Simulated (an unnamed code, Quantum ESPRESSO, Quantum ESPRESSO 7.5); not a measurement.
**2H-MoSSe, 1 layer in an electric field**

Aim: how 2H-MoSSe, 1 layer screens a field along its normal, and what the field does to its bands.

Program: Quantum ESPRESSO 7.5. Level of theory: plane-wave DFT, LDA, GBRV ultrasoft pseudopotentials (geometry and cross-check by the unnamed code with PAW datasets; geometry under PBE). Results are calculated unless marked as measured.

### 1. The starting structure

The cell holds 3 atoms: 1 Se, 1 Mo and 1 S. Cell: a = 3.250 Å, b = 3.250 Å, c = 20.393 Å, α = 90.0°, β = 90.0°, γ = 120.0°. It derives from MoSSe. Vacuum lies along c.

This sheet is a model structure: its symmetry is held, and its stability is not tested here.

### 2. Relaxation with the unnamed code

The geometry comes first, from a plane-wave PAW code, so that the later runs on this slab share one structure.

input.yaml reads:

```yaml
crystal:
  lattice:
    - [3.25, 0.0, 0.0]
    - [-1.625, 2.8145825623, 0.0]
    - [0.0, 0.0, 20.3930713782]
  atoms:
    - { symbol: Se, position: [0.3333333333, 0.6666666667, 0.4168082307] }
    - { symbol: Mo, position: [0.0, 0.0, 0.5054866565] }
    - { symbol: S, position: [0.3333333333, 0.6666666667, 0.5831917693] }
kpoints:
  mp_grid: { grid: [12, 12, 1] }
hamiltonian:
  xc: pbe
scf:
  occupations: { method: fermi_dirac, width: 0.05 }
  convergence: { dr2_threshold: 1.0e-08 }
efield:
  axis: 3
  dipole_correction: true
  ramp_position: 0.97
  ramp_width: 0.04
relax:
  f_tol: 0.01
  cell: { fix: [c, alpha, beta] }
output:
  write_potential: true
  write_density: true
  volumetric_format: npy
```

Launch:

```sh
dft run input.yaml --threads 4 --pin off --max-ram 8192MiB --backend cpu --events-out ev --progress --plain --runs-dir out
```

Numbers of over 12 decimals in the logs are rounded to 6 here.

The log of the run:

```text
Warning: relax.cell: scf.convergence.dr2_threshold = 1e-8 eV is looser than the 3e-10 eV advised for a relaxation that steers and ends on the stress (1e-10 eV for each atom of the cell: 3). What an SCF threshold leaves in a stress goes as its square root, and in the free energy as the threshold itself, and one threshold admits the most on a small cell: [figures from the program's tests cut] Set scf.convergence.dr2_threshold to 3e-10 eV or tighter. The threshold is an SCF's pass mark: one that does not reach it within its budget of iterations ends unconverged, or closes short of it on a stop that the run arms, and scf.convergence.dr2_threshold's page says what that costs each kind of run
Engine: dft, aarch64-unknown-linux-gnu
Pseudopotentials: kind: paw
Pseudopotential: Se, paw, valence charge 16, recommended cutoff 420 eV (normal), Se.paw
Pseudopotential: Mo, paw, valence charge 14, recommended cutoff 420 eV (normal), Mo.paw
Pseudopotential: S, paw, valence charge 6, recommended cutoff 420 eV (normal), S.paw
Functional definition: PBE
  parameter kappa = 0.804
  parameter beta = 0.066725
  exchange = pbe_x(kappa = kappa, mu = beta*pi^2/3)
  correlation = pbe_c(beta = beta)
Crystal: 3 atoms, lattice volume = 186.543 Å³
Basis set: ecut = 420 eV, 3705 PW (Γ), exchange–correlation on 48×48×288 points (8 copies of the dense FFT grid, shifted against one another)
Bands: 22, of which v1, the nominal top of the filled ones, is band 18 counted from 1 (17 counted from 0)
Symmetry: 6 space group operations
Space group: P3m1 (ITA 156), of the structure as read, at distance tolerance 5.7e-5 Å
k-points: 19 of 144 (time reversal used)
Non-local potential: Se, projectors of the file, l = 0: 2, l = 1: 2, l = 2: 3, l = 3: 1
Non-local potential: Mo, projectors of the file, l = 0: 3, l = 1: 2, l = 2: 2, l = 3: 1
Non-local potential: S, projectors of the file, l = 0: 2, l = 1: 2, l = 2: 2
PAW form: soft (Blöchl's): semilocal exchange-correlation on the pseudo side does not see the compensation charge
PAW one-centre angular grid: Se, 590 points (default); XC on 64 Gauss nodes
PAW one-centre angular grid: Mo, 590 points (default); XC on 64 Gauss nodes
PAW one-centre angular grid: S, 110 points (default); XC on 64 Gauss nodes
Initial density: superposition of atomic densities (neutral atoms: chi_scale 0, normalization atom), corrected by the library's trained network
Initial wavefunctions: pseudopotential atomic-orbital guess
Functional: x = pbe(κ = 0.804, μ = 0.219515), c = pbe(β = 0.066725)
SCF iter   1: F=—  HF=-11329.396886 eV  |F-HF|=—  |Δ(HF+E_count)|=         —  Δρ=4.14e-3  dr2=1.85e-1  ethr=1.77e-3  p=-0.064 e·Å  D=-6.18e-2 V/Å  ΔV_dip=1.26 eV  dr2_dipole=4.72e-2  V_vac-E_F(+/−)=5.46/4.20 eV  ⟨swp⟩=8.7  Hψ=2291  notcnv=0
efield: sawtooth ramp at fractional position 0.9700 (set: `efield.ramp_position`, or a place that a band, a saddle search or an elastic batch's reference lends), width 0.0400; the density the first Hamiltonian is built on has a dipole p = -0.064 e·Å; the dipole correction subtracts the counter field D = -6.18e-2 V/Å, which shifts the + side's vacuum level by +1.26 eV against the − side's; the planar-averaged density in the ramp window peaks in size at 2.1e-5 e/Å³
preconditioner: auto → none  [insulator: Δε(μ)=1.397 eV  Ē_g=7.530 eV  σ=0.050 eV  W_gap=1.00  n_scr=12 (ndim 8)  ℏωp=11.5 eV  f_vac=0.661  D(μ)=0.00/eV (n_scr^D=0)  ε∞_Penn≈3.3]
SCF iter   2: F=—  HF=-11329.910495 eV  |F-HF|=—  |Δ(HF+E_count)|=   5.14e-1  Δρ=1.74e-2  dr2=5.66e0  ethr=5.15e-4  p=0.092 e·Å  D=8.95e-2 V/Å  ΔV_dip=-1.83 eV  dr2_dipole=1.49e0  V_vac-E_F(+/−)=4.16/5.99 eV  ⟨swp⟩=4.4  Hψ=1045  notcnv=0  recentre
SCF iter   3: F=—  HF=-11329.383950 eV  |F-HF|=—  |Δ(HF+E_count)|=   5.27e-1  Δρ=2.08e-3  dr2=5.70e-3  ethr=5.15e-4  p=-0.043 e·Å  D=-4.22e-2 V/Å  ΔV_dip=0.86 eV  dr2_dipole=9.01e-4  V_vac-E_F(+/−)=5.30/4.44 eV  ⟨swp⟩=3.9  Hψ=826  notcnv=0
SCF iter   4: F=—  HF=-11329.388484 eV  |F-HF|=—  |Δ(HF+E_count)|=   4.53e-3  Δρ=8.64e-4  dr2=2.06e-3  ethr=1.58e-5  p=-0.041 e·Å  D=-4.01e-2 V/Å  ΔV_dip=0.82 eV  dr2_dipole=3.61e-5  V_vac-E_F(+/−)=5.24/4.42 eV  ⟨swp⟩=2.6  Hψ=918  notcnv=0
SCF iter   5: F=—  HF=-11329.388136 eV  |F-HF|=—  |Δ(HF+E_count)|=   3.48e-4  Δρ=3.22e-4  dr2=7.43e-4  ethr=5.72e-6  p=-0.040 e·Å  D=-3.87e-2 V/Å  ΔV_dip=0.79 eV  dr2_dipole=1.83e-5  V_vac-E_F(+/−)=5.22/4.43 eV  ⟨swp⟩=2.0  Hψ=544  notcnv=0
SCF iter   6: F=—  HF=-11329.388077 eV  |F-HF|=—  |Δ(HF+E_count)|=   5.91e-5  Δρ=3.21e-4  dr2=2.80e-4  ethr=2.06e-6  p=-0.041 e·Å  D=-3.95e-2 V/Å  ΔV_dip=0.80 eV  dr2_dipole=1.21e-6  V_vac-E_F(+/−)=5.25/4.45 eV  ⟨swp⟩=2.0  Hψ=521  notcnv=0
SCF iter   7: F=—  HF=-11329.388021 eV  |F-HF|=—  |Δ(HF+E_count)|=   5.60e-5  Δρ=8.44e-5  dr2=6.51e-6  ethr=7.78e-7  p=-0.040 e·Å  D=-3.92e-2 V/Å  ΔV_dip=0.80 eV  dr2_dipole=1.79e-9  V_vac-E_F(+/−)=5.25/4.45 eV  ⟨swp⟩=2.0  Hψ=543  notcnv=0
SCF iter   8: F=—  HF=-11329.388028 eV  |F-HF|=—  |Δ(HF+E_count)|=   6.69e-6  Δρ=2.07e-5  dr2=3.59e-7  ethr=1.81e-8  p=-0.040 e·Å  D=-3.92e-2 V/Å  ΔV_dip=0.80 eV  dr2_dipole=2.76e-9  V_vac-E_F(+/−)=5.25/4.45 eV  ⟨swp⟩=2.0  Hψ=741  notcnv=0
SCF iter   9: F=—  HF=-11329.388028 eV  |F-HF|=—  |Δ(HF+E_count)|=   1.48e-7  Δρ=5.27e-6  dr2=4.75e-8  ethr=9.98e-10  p=-0.040 e·Å  D=-3.92e-2 V/Å  ΔV_dip=0.80 eV  dr2_dipole=1.91e-9  V_vac-E_F(+/−)=5.25/4.46 eV  ⟨swp⟩=2.0  Hψ=747  notcnv=0
SCF iter  10: F=-11329.388028 eV  HF=-11329.388028 eV  |F-HF|=5.06e-9  |Δ(HF+E_count)|=   1.39e-8  Δρ=1.16e-6  dr2=2.07e-9  ethr=2.78e-11  p=-0.040 e·Å  D=-3.92e-2 V/Å  ΔV_dip=0.80 eV  dr2_dipole=1.26e-10  V_vac-E_F(+/−)=5.25/4.46 eV  ⟨swp⟩=9.8  Hψ=2823  notcnv=0
SCF 1 converged in 10 iterations: F = -11329.388028 eV  dr2 = 2.07e-9
  greatest PAW one-centre occupation: 1.000 electrons in one spin orbital (limit 2), on the Se atom at site 0 (counted from 0), in its partial waves of l = 2
relax step   1: F+E_penalty+E_count = -11329.38802775 eV  Δ(F+E_penalty+E_count) = +0.000e0 eV  max|allowed force component| = 1.422e0 eV/Å  Δτ_max = 0.0000 Å  P = -1.928 GPa  Ω = 186.543 Å³  fix = [c, alpha, beta]  reactions: c -3.557 GPa  (10 SCF iters, accepted)
Crystal: 3 atoms, lattice volume = 189.714 Å³
Basis set: ecut = 420 eV, 3789 PW (Γ), exchange–correlation on 48×48×288 points (8 copies of the dense FFT grid, shifted against one another)
Initial density: handed on by an earlier stage of this run
Initial wavefunctions: those handed on with the density
[...]
SCF iter   8: F=—  HF=-11329.491908 eV  |F-HF|=—  |Δ(HF+E_count)|=   1.58e-5  Δρ=1.08e-5  dr2=1.22e-7  ethr=8.78e-9  p=-0.039 e·Å  D=-3.76e-2 V/Å  ΔV_dip=0.77 eV  dr2_dipole=5.17e-9  V_vac-E_F(+/−)=5.22/4.45 eV  ⟨swp⟩=2.0  Hψ=583  notcnv=0
SCF iter   9: F=—  HF=-11329.491908 eV  |F-HF|=—  |Δ(HF+E_count)|=   1.28e-8  Δρ=3.89e-6  dr2=1.04e-8  ethr=3.39e-10  p=-0.039 e·Å  D=-3.77e-2 V/Å  ΔV_dip=0.77 eV  dr2_dipole=1.57e-10  V_vac-E_F(+/−)=5.22/4.45 eV  ⟨swp⟩=3.3  Hψ=926  notcnv=0
SCF iter  10: F=-11329.491908 eV  HF=-11329.491908 eV  |F-HF|=2.16e-10  |Δ(HF+E_count)|=  5.49e-10  Δρ=6.57e-7  dr2=5.35e-10  ethr=2.78e-11  p=-0.039 e·Å  D=-3.77e-2 V/Å  ΔV_dip=0.77 eV  dr2_dipole=5.99e-12  V_vac-E_F(+/−)=5.22/4.45 eV  ⟨swp⟩=9.0  Hψ=2671  notcnv=0
SCF 3 converged in 10 iterations: F = -11329.491908 eV  dr2 = 5.35e-10
relax step   3: F+E_penalty+E_count = -11329.49190792 eV  Δ(F+E_penalty+E_count) = -1.039e-1 eV  max|allowed force component| = 2.307e-1 eV/Å  Δτ_max = 0.0764 Å  P = -0.331 GPa  Ω = 186.871 Å³  energy of the carried Pulay correction = -1.168e-5 eV  fix = [c, alpha, beta]  reactions: c -0.548 GPa  (10 SCF iters, accepted)
[...]
relax step   4: F+E_penalty+E_count = -11329.49428048 eV  Δ(F+E_penalty+E_count) = -2.373e-3 eV  max|allowed force component| = 3.862e-2 eV/Å  Δτ_max = 0.0139 Å  P = +0.046 GPa  Ω = 186.644 Å³  energy of the carried Pulay correction = -3.602e-6 eV  fix = [c, alpha, beta]  reactions: c +0.072 GPa  (8 SCF iters, accepted)
[...]
relax step   5: F+E_penalty+E_count = -11329.49433130 eV  Δ(F+E_penalty+E_count) = -5.082e-5 eV  max|allowed force component| = 1.894e-3 eV/Å  Δτ_max = 0.0017 Å  P = -0.003 GPa  Ω = 186.694 Å³  energy of the carried Pulay correction = -5.387e-6 eV  fix = [c, alpha, beta]  reactions: c -0.003 GPa  (6 SCF iters, accepted)
Initial wavefunctions: pseudopotential atomic-orbital guess (no wavefunctions were taken with the density)
iter 1 solved again at ethr=1.84e-7 eV; its pass at ethr=3.10e-3 eV (dr2=6.61e-5 eV) is discarded
SCF iter   1: F=—  HF=-11329.493730 eV  |F-HF|=—  |Δ(HF+E_count)|=         —  Δρ=5.81e-5  dr2=1.39e-7  ethr=1.84e-7  p=-0.038 e·Å  D=-3.73e-2 V/Å  ΔV_dip=0.76 eV  dr2_dipole=7.56e-12  V_vac-E_F(+/−)=5.22/4.46 eV  ⟨swp⟩=4.4  Hψ=3827  notcnv=0
efield: sawtooth ramp at fractional position 0.9700 (set: `efield.ramp_position`, or a place that a band, a saddle search or an elastic batch's reference lends), width 0.0400; the density the first Hamiltonian is built on has a dipole p = -0.038 e·Å; the dipole correction subtracts the counter field D = -3.73e-2 V/Å, which shifts the + side's vacuum level by +0.76 eV against the − side's; the planar-averaged density in the ramp window peaks in size at 8.9e-6 e/Å³
SCF iter   2: F=—  HF=-11329.494091 eV  |F-HF|=—  |Δ(HF+E_count)|=   3.60e-4  Δρ=2.90e-5  dr2=4.23e-8  ethr=3.85e-10  p=-0.038 e·Å  D=-3.73e-2 V/Å  ΔV_dip=0.76 eV  dr2_dipole=3.73e-10  V_vac-E_F(+/−)=5.22/4.46 eV  ⟨swp⟩=3.1  Hψ=865  notcnv=0
SCF iter   3: F=—  HF=-11329.494326 eV  |F-HF|=—  |Δ(HF+E_count)|=   2.35e-4  Δρ=9.81e-6  dr2=7.05e-7  ethr=1.18e-10  p=-0.038 e·Å  D=-3.73e-2 V/Å  ΔV_dip=0.76 eV  dr2_dipole=7.97e-8  V_vac-E_F(+/−)=5.22/4.46 eV  ⟨swp⟩=3.4  Hψ=788  notcnv=0  recentre
SCF iter   4: F=—  HF=-11329.494334 eV  |F-HF|=—  |Δ(HF+E_count)|=   7.69e-6  Δρ=1.93e-6  dr2=3.06e-8  ethr=1.18e-10  p=-0.038 e·Å  D=-3.73e-2 V/Å  ΔV_dip=0.76 eV  dr2_dipole=7.46e-9  V_vac-E_F(+/−)=5.22/4.46 eV  ⟨swp⟩=2.9  Hψ=667  notcnv=0
SCF iter   5: F=-11329.494337 eV  HF=-11329.494334 eV  |F-HF|=2.87e-6  |Δ(HF+E_count)|=   5.20e-7  Δρ=1.28e-6  dr2=3.71e-9  ethr=2.78e-11  p=-0.038 e·Å  D=-3.73e-2 V/Å  ΔV_dip=0.76 eV  dr2_dipole=2.06e-10  V_vac-E_F(+/−)=5.22/4.46 eV  ⟨swp⟩=8.8  Hψ=2867  notcnv=0
SCF 6 converged in 5 iterations: F = -11329.494337 eV  dr2 = 3.71e-9
relax step   6: F+E_penalty+E_count = -11329.49433714 eV  Δ(F+E_penalty+E_count) = -5.833e-6 eV  max|allowed force component| = 1.929e-3 eV/Å  Δτ_max = 0.0000 Å  P = -0.002 GPa  Ω = 186.694 Å³  fix = [c, alpha, beta]  reactions: c -0.002 GPa  stress off target by 2.24e-3 GPa on what of the cell is left free  SCF on the basis re-selected at this cell (its energy is not comparable with the rows above)  (5 SCF iters)
basis re-selected at this cell: Δ(F+E_penalty+E_count) = -5.833e-6 eV, ΔP = +0.000 GPa vs the last step (what re-selecting the basis moved, of the pressure what is left beyond the Pulay correction that the steps carried, after the strain that the cell walked since its last selection, with what the two solves' SCF thresholds leave and, on support functions, any second-order correction that the steps lacked; it is no m [...]
WARN: The input density's exchange-correlation potential varies sharply where the density is thin. Do not read a vacuum level from v_tot or v_xc, or from such a field of the output density. On a cell that repeats whose density bears no net charge and no dipole along the vacuum's axis use v_es (v_loc + v_h of the components); under efield.dipole_correction with no amplitude use v_es + v_field, which holds any external [...]
SCF converged after 5 iterations
Free energy (F): -11329.494337 eV
Harris-Foulkes:  -11329.494334 eV  (|F-HF|=2.87e-6)
Internal energy: -11329.494337 eV  (E = F + TS)
E sigma→0 (E₀):  -11329.494337 eV
Entropy (-TS):   -0.000000 eV (-0.000 meV/atom)
Fermi energy:    0.305502 eV
Dipole field:    D = -0.037323 V/Å  (p = -0.038508 e·Å, saw-weighted, corrected)
Work function:   Φ+ = 5.2245 eV   Φ− = 4.4634 eV
Levels:          The Fermi level and band energies are counted from a zero that moves with the ramp; work functions are not
--- Per-component energies (eV) ---
  E_band       = -911.564459
  E_kinetic    = 666.463217
  E_local      = -29954.457033  (includes V_loc(G=0)·N_el)
  E_nonlocal   = -424.520647
  E_hartree    = 14573.036314
  E_xc         = -385.123270
  E_vxc        = -415.061757  (∫ρ·V_xc dr)
  E_paw        = -5712.751286  (= ΣΔE_a)
  E_vpaw       = 70.198683  (= ΣTr[D̂ρ^β])
  E_aug_tail   = -0.000555  (compensation charges beyond the density's cutoff)
  E_efield     = 0.000719  (sawtooth field / dipole correction)
  E_vefield    = -0.271032  (∫n·V_field dr)
  E_ewald      = 9907.858203
  E_smearing   = -0.000000  (= −TS)
  E_closure    = 0.000000  (closes the sum)
  Σ components = -11329.494337   (vs F -11329.494337, Δ=0.00e0)
--- Forces (eV/Å), atoms counted from 1 ---
  atom   1  Se     0.00000000     0.00000000    -0.00012889
  atom   2  Mo     0.00000000     0.00000000     0.00193109
  atom   3  S      0.00000000     0.00000000    -0.00179665
  max |Σ_I F_I| component: 5.56e-6 eV/Å
--- Stress (GPa, compression-positive) ---
       -0.002237       0.000000      -0.000000
       -0.000000      -0.002237       0.000000
        0.000000       0.000000      -0.002182
  P = ⅓ Tr σ = -0.0022 GPa (-0.022 kbar)
--- Band table (eV; the first three rows and the last of 19) ---
  k-point 0: bands = [... 14 lower, -2.3826, -1.6929, -1.6929, -0.4949, 2.3051, 2.3051, 2.6279, 2.6279]
  k-point 1: bands = [... 14 lower, -2.6079, -1.8258, -1.5963, -0.5319, 2.1228, 2.2552, 2.3942, 2.5648]
  k-point 2: bands = [... 14 lower, -2.7365, -2.0534, -1.6234, -0.7365, 1.6252, 2.0626, 2.1480, 2.8601]
  k-point 18: bands = [... 14 lower, -3.9434, -3.3672, -2.5845, -0.5067, 1.0597, 2.3422, 2.8022, 4.0905]
--- Relaxed structure (5 steps of the walk, 4 accepted, 1 SCFs on fresh bases) ---
  F+E_penalty+E_count = -11329.49433714 eV   max|allowed force component| = 1.929e-3 eV/Å   (the final SCF, on the basis selected at the relaxed cell)
  cell:  # Å, volume = 186.6944 Å³
    - [3.251315, 0, 0]
    - [-1.625657, 2.815721, 0]
    - [0, 0, 20.3930713782]
  atoms:
    - { symbol: Se, position: [0.333333, 0.666667, 0.421149] }
    - { symbol: Mo, position: [3.648591461061611e-19, -3.700743415524894e-17, 0.504701] }
    - { symbol: S, position: [0.333333, 0.666667, 0.579636] }
```

Elapsed: 11 s, on 4 threads of Arm Neoverse V2, shared host; peak memory 0.46 GiB.

The steps of the relaxation:

```
step  energy less that of the first step (eV)  largest force component (eV/Å)  pressure (GPa)  volume (Å³)
   1                                   0.0000                          1.4222           -1.93       186.54
   2                                   0.0586                          2.3239            2.06       189.71
   3                                  -0.1039                          0.2307           -0.33       186.87
   4                                  -0.1063                          0.0386            0.05       186.64
   5                                  -0.1063                          0.0019            0.00       186.69
  6*                                  -0.1063                          0.0019            0.00       186.69
```

Relaxation steps marked * repeat the geometry before them on a plane-wave basis chosen anew for their cell, so energy and pressure can jump there. Relaxation step 2 was tried and not accepted.

```
cell as run  before  after  change
      a (Å)   3.250  3.251  +0.0 %
      b (Å)   3.250  3.251  +0.0 %
```

The atoms that moved most (Å, along periodic axes as changes of fractional coordinates times the final cell, across vacuum about the mean position):

```
atom     dx     dy      dz  length
 Se1  0.000  0.000   0.089   0.089
  S3  0.000  0.000  -0.073   0.073
 Mo2  0.000  0.000  -0.016   0.016
```

Final coordinates:

```xyz
3
Lattice="3.2513 0.0000 0.0000 -1.6257 2.8157 0.0000 0.0000 0.0000 20.3931" Properties=species:S:1:pos:R:3
Se    0.0000    1.8771    8.5885
Mo    0.0000    0.0000   10.2924
S     0.0000    1.8771   11.8206
```

Read from the output:

* free energy: -11329.4943 eV
* Fermi energy: 0.3055 eV
* gap by band count: 1.555 eV
* symmetry operations: 6
* dipole along the normal: -0.03851 e·Å
* vacuum level at the upper face over a Fermi level inside the gap: 5.225 eV
* vacuum level at the lower face over a Fermi level inside the gap: 4.463 eV

(Continued in part 2 of 6.)

[Logs are printed without paths, hosts, clocks, repeated set-up lines and the standing remarks that a program may print on its own settings, such as how far it seeks lower states.]

[Hosts, paths, dates, database ids (printed as entryN), source tags and the programs' standing remarks are cut or masked in the printed files.]

[Maps of the electrostatic potential energy from the unnamed code leave out the sawtooth potential of an applied field or a dipole correction, so their vacuum need not be flat; planar profiles and work functions include it.]
